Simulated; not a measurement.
**What other settings do to the phonons of K2AlGaO4 (built on the sites of a database entry of KAlO2)**

Which inputs matter for the phonons of K2AlGaO4 (built on the sites of a database entry of KAlO2), and which break the run?

Program: an electronic-structure code. Level of theory: DFT LDA, scalar-relativistic, plane waves, PAW. Results are calculated unless marked as measured.

The structure was built from a prototype and need not be the compound's stable phase.

## 1. The structure

Symmetry: F-43m, No. 216, cubic system. The conventional cell has a = 8.064 Å, b = 8.064 Å, c = 8.064 Å, α = 90.00°, β = 90.00°, γ = 90.00°. Nearest to K lie 12 O at 3.35 Å and 4 Ga at 3.49 Å and 4 K at 3.49 Å. K has 12 O at 3.34 Å and 4 Al at 3.49 Å and 4 K at 3.49 Å nearest. Nearest to Ga lie 4 O at 1.78 Å. Nearest to Al lie 4 O at 1.71 Å. Nearest to O lie 1 Al at 1.71 Å and 1 Ga at 1.78 Å and 6 K at 3.34 to 3.35 Å. Farther neighbours and most contacts between anions are not listed.

## 2. Zone-centre response

The cell comes from relaxations at this level that are not shown. The zone centre comes first: it holds the modes that light can see, as far as symmetry allows. The response to a homogeneous field gives the Born charges and the dielectric tensor.

The input, input.yaml:

```yaml
crystal:
  lattice:
    - [0.0, 4.0317754496, 4.0317754496]
    - [4.0317754496, 0.0, 4.0317754496]
    - [4.0317754496, 4.0317754496, 0.0]
  atoms:
    - { symbol: K, position: [0.0, 0.0, 0.0] }
    - { symbol: K, position: [0.25, 0.25, 0.25] }
    - { symbol: Ga, position: [0.75, 0.75, 0.75] }
    - { symbol: Al, position: [0.5, 0.5, 0.5] }
    - { symbol: O, position: [0.6224526712, 0.6224526712, 0.6224526712] }
    - { symbol: O, position: [0.1326419864, 0.6224526712, 0.6224526712] }
    - { symbol: O, position: [0.6224526712, 0.6224526712, 0.1326419864] }
    - { symbol: O, position: [0.6224526712, 0.1326419864, 0.6224526712] }
kpoints:
  mp_grid: { grid: [4, 4, 4] }
hamiltonian:
  xc: lda
scf:
  occupations: { method: fixed }
output:
  eigenvalues: true
phonons:
  method: dfpt
  dielectric: true
  rigid_motions: translations
```

Run with:

```console
$ dft run input.yaml --threads 8 --pin off --max-ram 14336MiB --backend cpu --events-out ev --progress --plain --runs-dir out
```

Numbers of over 12 decimals in the logs are rounded to 6 here.

The log of the run:

```text
Engine: dft, x86_64-unknown-linux-gnu
Pseudopotentials: kind: paw
Pseudopotential: K, paw, valence charge 9, recommended cutoff 420 eV (normal), K.paw
Pseudopotential: Ga, paw, valence charge 13, recommended cutoff 420 eV (normal), Ga.paw
Pseudopotential: Al, paw, valence charge 3, recommended cutoff 420 eV (normal), Al.paw
Pseudopotential: O, paw, valence charge 6, recommended cutoff 420 eV (normal), O.paw
Functional definition: SPW92
  exchange = slater_x
  correlation = pw_c
Crystal: 8 atoms, lattice volume = 131.075 Å³
Basis set: ecut = 420 eV, 2637 PW (Γ), exchange–correlation on 80×80×80 points (8 copies of the dense FFT grid, shifted against one another)
Bands: 37, of which v1, the nominal top of the filled ones, is band 29 counted from 1 (28 counted from 0)
Symmetry: 24 space group operations
k-points: 24 of 64 (irreducible under 2 space group operations, time reversal used)
Non-local potential: K, projectors of the file, l = 0: 3, l = 1: 2, l = 2: 2
Non-local potential: Ga, projectors of the file, l = 0: 2, l = 1: 2, l = 2: 3, l = 3: 1
Non-local potential: Al, projectors of the file, l = 0: 2, l = 1: 2, l = 2: 1
Non-local potential: O, projectors of the file, l = 0: 2, l = 1: 2, l = 2: 1
PAW form: soft (Blöchl's): semilocal exchange-correlation on the pseudo side does not see the compensation charge
PAW frozen core: K, regenerated for the run's functional, and the local potential with it (the file was generated under x = pbe(κ = 0.804, μ = 0.219515), c = pbe(β = 0.066725))
PAW frozen core: Ga, regenerated for the run's functional, and the local potential with it (the file was generated under x = pbe(κ = 0.804, μ = 0.219515), c = pbe(β = 0.066725))
PAW frozen core: Al, regenerated for the run's functional, and the local potential with it (the file was generated under x = pbe(κ = 0.804, μ = 0.219515), c = pbe(β = 0.066725))
PAW frozen core: O, regenerated for the run's functional, and the local potential with it (the file was generated under x = pbe(κ = 0.804, μ = 0.219515), c = pbe(β = 0.066725))
PAW one-centre angular grid: K, 110 points (default); XC on 64 Gauss nodes
PAW one-centre angular grid: Ga, 590 points (default); XC on 64 Gauss nodes
PAW one-centre angular grid: Al, 110 points (default); XC on 64 Gauss nodes
PAW one-centre angular grid: O, 110 points (default); XC on 64 Gauss nodes
Initial density: superposition of atomic densities (neutral atoms: chi_scale 0, normalization atom), corrected by the library's trained network
Initial wavefunctions: pseudopotential atomic-orbital guess
Functional: x = slater, c = lda
SCF iter   1: F=—  HF=-9440.444771 eV  |F-HF|=—  |Δ(HF+E_count)|=         —  Δρ=1.42e-2  dr2=2.49e-1  ethr=1.77e-3  ⟨swp⟩=4.8  Hψ=3504  notcnv=0  defer=133
preconditioner: auto → Resta (q_TF=auto, 2.382 Å⁻¹)  ε∞=3.6  [insulator: Δε(μ)=2.416 eV  Ē_g=14.899 eV  n_scr=26 (ndim 8)  ℏωp=23.8 eV  f_vac=0.054  ε∞_Penn≈3.6]
SCF iter   2: F=—  HF=-9440.378700 eV  |F-HF|=—  |Δ(HF+E_count)|=   6.61e-2  Δρ=4.62e-3  dr2=1.03e-2  ethr=4.30e-4  ⟨swp⟩=2.1  Hψ=1716  notcnv=0  defer=138
SCF iter   3: F=—  HF=-9440.375708 eV  |F-HF|=—  |Δ(HF+E_count)|=   2.99e-3  Δρ=1.93e-3  dr2=3.12e-3  ethr=1.77e-5  ⟨swp⟩=2.0  Hψ=1212  notcnv=0  defer=142
SCF iter   4: F=—  HF=-9440.374910 eV  |F-HF|=—  |Δ(HF+E_count)|=   7.98e-4  Δρ=6.53e-4  dr2=3.46e-4  ethr=5.38e-6  ⟨swp⟩=2.1  Hψ=1082  notcnv=0  defer=142
SCF iter   5: F=—  HF=-9440.374731 eV  |F-HF|=—  |Δ(HF+E_count)|=   1.79e-4  Δρ=1.30e-4  dr2=2.74e-5  ethr=5.96e-7  ⟨swp⟩=2.8  Hψ=1604  notcnv=0  defer=56
SCF iter   6: F=—  HF=-9440.374734 eV  |F-HF|=—  |Δ(HF+E_count)|=   3.53e-6  Δρ=2.53e-5  dr2=1.79e-6  ethr=4.72e-8  ⟨swp⟩=1.3  Hψ=1071  notcnv=0  defer=47
SCF iter   7: F=—  HF=-9440.374740 eV  |F-HF|=—  |Δ(HF+E_count)|=   5.29e-6  Δρ=6.23e-6  dr2=9.45e-8  ethr=3.09e-9  ⟨swp⟩=2.1  Hψ=1340  notcnv=0  defer=43
SCF iter   8: F=—  HF=-9440.374740 eV  |F-HF|=—  |Δ(HF+E_count)|=   2.14e-8  Δρ=1.46e-6  dr2=1.97e-9  ethr=1.63e-10  ⟨swp⟩=2.0  Hψ=1367  notcnv=0  defer=43
SCF iter   9: F=-9440.374740 eV  HF=-9440.374740 eV  |F-HF|=5.46e-12  |Δ(HF+E_count)|=  4.38e-10  Δρ=2.21e-7  dr2=5.04e-11  ethr=1.00e-12  ⟨swp⟩=12.0  Hψ=6540  notcnv=0
SCF 1 converged in 9 iterations: F = -9440.374740 eV  dr2 = 5.04e-11
  greatest PAW one-centre occupation: 0.997 electrons in one spin orbital (limit 2), on the Ga atom at site 2 (counted from 0), in its partial waves of l = 2
NSCF: frozen V_eff on 1 k-points
DFPT response loops at Γ: preconditioner auto → none (the input reference at scf.mixing.eps_inf says where Resta's filter doesn't serve); β = 0.50; Broyden in place of MSR1
── the response to a field inside a basis, on 4×4×4 k-points: an SCF that follows is theirs, and a resumed run solves both again ──
Bands: 30, of which v1, the nominal top of the filled ones, is band 29 counted from 1 (28 counted from 0)
k-points: 10 of 64 (irreducible under 6 space group operations, time reversal used)
Initial density: handed on by an earlier stage of this run
Initial wavefunctions: pseudopotential atomic-orbital guess (no wavefunctions were taken with the density)
Eigensolver: Dense (10 Hₖ)
SCF iter   1: F=—  HF=-9440.333877 eV  |F-HF|=—  |Δ(HF+E_count)|=         —  Δρ=4.08e-4  dr2=5.92e-5  ethr=1.00e-1
preconditioner: auto → Resta (q_TF=auto, 2.382 Å⁻¹)  ε∞=4.3  [insulator: Δε(μ)=2.922 eV  Ē_g=13.156 eV  n_scr=26 (ndim 8)  ℏωp=23.8 eV  f_vac=0.042  ε∞_Penn≈4.3]
SCF iter   2: F=—  HF=-9440.333863 eV  |F-HF|=—  |Δ(HF+E_count)|=   1.37e-5  Δρ=1.68e-4  dr2=1.82e-5  ethr=1.02e-7
SCF iter   3: F=—  HF=-9440.333860 eV  |F-HF|=—  |Δ(HF+E_count)|=   2.88e-6  Δρ=8.06e-5  dr2=2.74e-6  ethr=3.13e-8
SCF iter   4: F=-9440.333859 eV  HF=-9440.333859 eV  |F-HF|=6.02e-8  |Δ(HF+E_count)|=   8.38e-7  Δρ=5.99e-6  dr2=3.49e-8  ethr=4.73e-9
SCF 1 converged in 4 iterations: F = -9440.333859 eV  dr2 = 3.49e-8
  greatest PAW one-centre occupation: 0.996 electrons in one spin orbital (limit 2), on the Ga atom at site 2 (counted from 0), in its partial waves of l = 2
DFPT response loops at Γ: mixed as the last ones told, above
SCF converged after 9 iterations
Free energy (F): -9440.374740 eV
Harris-Foulkes:  -9440.374740 eV  (|F-HF|=5.46e-12)
Internal energy: -9440.374740 eV  (E = F + TS)
E sigma→0 (E₀):  -9440.374740 eV
Fermi energy:    4.125402 eV
--- Per-component energies (eV) ---
  E_band       = -335.220280
  E_kinetic    = 1351.756461
  E_local      = -5316.892458  (includes V_loc(G=0)·N_el)
  E_nonlocal   = 677.401287
  E_hartree    = 2191.416953
  E_xc         = -664.475966
  E_vxc        = -788.526505  (∫ρ·V_xc dr)
  E_paw        = -4440.389770  (= ΣΔE_a)
  E_vpaw       = -641.802836  (= ΣTr[D̂ρ^β])
  E_aug_tail   = 0.009919  (compensation charges beyond the density's cutoff)
  E_ewald      = -3241.888048
  E_core_change = 2.686882  (= ΣΔE_core)
  E_smearing   = -0.000000  (= −TS)
  E_closure    = -0.000000  (closes the sum)
  Σ components = -9440.374740   (vs F -9440.374740, Δ=0.00e0)
--- Band table (eV; the first three rows and the last of 24) ---
  k-point 0: bands = [... 25 lower, 3.2415, 4.1164, 4.1164, 4.1164, 6.7979, 10.4021, 10.4021, 10.4021, ... 4 higher]
  k-point 1: bands = [... 25 lower, 3.1210, 3.8526, 3.8526, 4.1209, 7.6665, 10.1983, 10.5286, 10.5286, ... 4 higher]
  k-point 2: bands = [... 25 lower, 2.7517, 3.6577, 3.6577, 4.1254, 9.1821, 9.3641, 9.8503, 10.9969, ... 4 higher]
  k-point 23: bands = [... 25 lower, 2.7517, 3.6577, 3.6577, 4.1254, 9.1821, 9.3641, 9.8503, 10.9969, ... 4 higher]
--- Phonons (Γ-DFPT): 5 representative perturbations + reference, on 24 of 64 k-points (Σ response iterations 20) ---
  k mesh reduced under 2 symmetry operations, with k and −k counted as one. Each operation leaves every solved perturbation unchanged. A smaller set is not considered because the run solves the response to a homogeneous field
  ASR residual: 1.535e-4 → 0.000e0 eV/Å²; symmetrization residual: 1.299e-6 eV/Å²
  ASR residual per site (eV/Å²): 1.54e-4 1.10e-4 9.66e-5 3.42e-5 8.50e-5 8.50e-5 8.50e-5 8.50e-5
  Γ frequencies (cm⁻¹): -210.18 -210.18 -210.18 -80.82 -80.82 -80.82 0.00 0.00 0.00 72.62 72.62 72.62 221.70 221.70 259.90 259.90 259.90 491.85 491.85 491.85 929.50 929.50 929.50 980.83
  ε∞ (high-frequency dielectric tensor):
        2.770681     0.000000    -0.000000
        0.000000     2.770681     0.000000
       -0.000000     0.000000     2.770681
  softest optical mode at Γ: -210.18 cm⁻¹; the repairs (sum rule, projections) moved no ω² at Γ by more than (1.61 cm⁻¹)²
  Born effective charges Z* (e; rows j = field, columns β = displacement):
    site 0:
         1.23403   -0.00000    0.00000
         0.00000    1.23403   -0.00000
        -0.00000    0.00000    1.23403
    site 1:
         1.22819   -0.00000    0.00000
         0.00000    1.22819   -0.00000
        -0.00000    0.00000    1.22819
    site 2:
         2.53009   -0.00000    0.00000
         0.00000    2.53009   -0.00000
         0.00000    0.00000    2.53009
    site 3:
         2.46767   -0.00000    0.00000
         0.00000    2.46767   -0.00000
         0.00000    0.00000    2.46767
    site 4:
        -1.86500   -0.47970   -0.47970
        -0.47970   -1.86500   -0.47970
        -0.47970   -0.47970   -1.86500
    site 5:
        -1.86500    0.47970    0.47970
         0.47970   -1.86500   -0.47970
         0.47970   -0.47970   -1.86500
    site 6:
        -1.86500   -0.47970    0.47970
        -0.47970   -1.86500    0.47970
         0.47970    0.47970   -1.86500
    site 7:
        -1.86500    0.47970   -0.47970
         0.47970   -1.86500    0.47970
        -0.47970    0.47970   -1.86500
  Z* charge neutrality: 3.342e-3 e pre-enforcement
  solved inside a basis spanned on kpoints, on 4×4×4 k-points, its susceptibility summed on 8×8×8: ε∞ is read to err by 7.6e-3, Z* by 1.4e-2 e (field_mesh: kpoints solves on kpoints); Z* is corrected for what the basis lacks
  optical modes at Γ without the LO–TO term, one row a degenerate level:
      ω (cm⁻¹)  modes    IR ((D/Å)²/amu)
       -210.18      3             0.0000
        -80.82      3            15.6629
         72.62      3             0.0141
        221.70      2             0.0000
        259.90      3            18.1743
        491.85      3             0.7324
        929.50      3            60.9086
        980.83      1             0.0000
  optical modes at Γ + LO–TO along q̂ = [1.0000, 0.0000, 0.0000]:
      ω (cm⁻¹)  modes    IR ((D/Å)²/amu)
       -210.18      3             0.0000
        -80.82      2            10.4419
         72.41      1             0.0059
         72.62      2             0.0094
        103.97      1             1.4924
[...]
optical modes at Γ + LO–TO along q̂ = [0.0000, 1.0000, 0.0000]:
      ω (cm⁻¹)  modes    IR ((D/Å)²/amu)
[...]
optical modes at Γ + LO–TO along q̂ = [0.0000, 0.0000, 1.0000]:
      ω (cm⁻¹)  modes    IR ((D/Å)²/amu)
[...]
-80.82      2            10.4419
         72.41      1             0.0059
         72.62      2             0.0094
        103.97      1             1.4924
        221.70      2             0.0000
        259.90      2            12.1162
        327.35      1             6.7199
        491.85      2             0.4883
        493.53      1             0.3233
        929.50      2            40.6057
        980.83      1             0.0000
        996.16      1            23.2892
```

Wall time 31 s (8 threads of Intel Xeon Platinum 8488C (Sapphire Rapids), shared host); peak memory 1 GiB.

The column dr2 measures how far the density is from self-consistency, as an energy; F and HF (Harris–Foulkes) agree once it is small.

This step gave:

```yaml
gap_on_the_k_mesh: 2.672 eV
volume_per_atom: 16.38 Å³
sum_rule_residual_before_enforcement: 1.54e-4 eV/Å²
miss_of_the_charge_sum_rule: 0.003342 e
estimated_error_of_the_dielectric_tensor: 0.007633
estimated_error_of_the_born_charges: 0.01447 e
point_group: -43m
highest_optical_mode_at_the_zone_centre_no_lo_to_term: 980.8 cm⁻¹
lowest_optical_zone_centre_mode: -210.2 cm⁻¹
mean_high_frequency_dielectric_constant: 2.771
largest_born_charge_third_of_the_trace: 2.530 e
top_of_the_zone_centre_spectrum_with_the_field: 996.2 cm⁻¹
```

Without the LO-TO term. Patterns of degenerate modes are one choice out of their space. The modes at Γ (shares of kinetic energy by element, %) (negative means imaginary):

```csv
mode,frequency (cm⁻¹),symmetry,K %,Ga %,Al %,O %
1,-210.2,T1,0,0,0,100
2,-210.2,T1,0,0,0,100
3,-210.2,T1,0,0,0,100
4,-80.8,T2,64,7,3,27
5,-80.8,T2,64,7,3,27
6,-80.8,T2,64,7,3,27
7,0.0,acoustic,33,29,11,27
8,0.0,acoustic,33,29,11,27
9,0.0,acoustic,33,29,11,27
10,72.6,T2,100,0,0,0
11,72.6,T2,100,0,0,0
12,72.6,T2,100,0,0,0
13,221.7,E,0,0,0,100
14,221.7,E,0,0,0,100
15,259.9,T2,4,38,2,57
16,259.9,T2,4,38,2,57
17,259.9,T2,4,38,2,57
18,491.9,T2,0,24,65,11
19,491.9,T2,0,24,65,11
20,491.9,T2,0,24,65,11
21,929.5,T2,0,3,18,79
22,929.5,T2,0,3,18,79
23,929.5,T2,0,3,18,79
24,980.8,A1,0,0,0,100
```

Displacements in mode 3 (-210.2 cm⁻¹), the largest set to 1:
```
K1   0.00  0.00  0.00
K2   0.00  0.00  0.00
Ga3  0.00  0.00  0.00
Al4  0.00  0.00  0.00
O5   0.10 -1.00  0.90
O6  -0.10  0.35 -0.45
O7  -0.55 -0.35 -0.90
O8   0.55  1.00  0.45
```

Displacements in mode 14 (221.7 cm⁻¹), the largest set to 1:
```
K1   0.00  0.00  0.00
K2   0.00  0.00  0.00
Ga3  0.00  0.00  0.00
Al4  0.00  0.00  0.00
O5   0.39 -1.00  0.61
O6   0.39  1.00 -0.61
O7  -0.39  1.00  0.61
O8  -0.39 -1.00 -0.61
```

Before it was imposed, the acoustic sum rule was missed by 1.5e-4 eV/Å² and the charge sum rule by 0.0033 e. Small misses are needed for a sound result but don't prove that mesh and cutoff are converged. The lowest optical mode is imaginary, 210.2i cm⁻¹, so the energy falls along it.

(Continued in part 2 of 2.)

[Logs are printed without paths, hosts, clocks, repeated set-up lines and the standing remarks that a program may print on its own settings, such as how far it seeks lower states.]

[Hosts, paths, dates, database ids (printed as entryN), source tags and the programs' standing remarks are cut or masked in the printed files.]
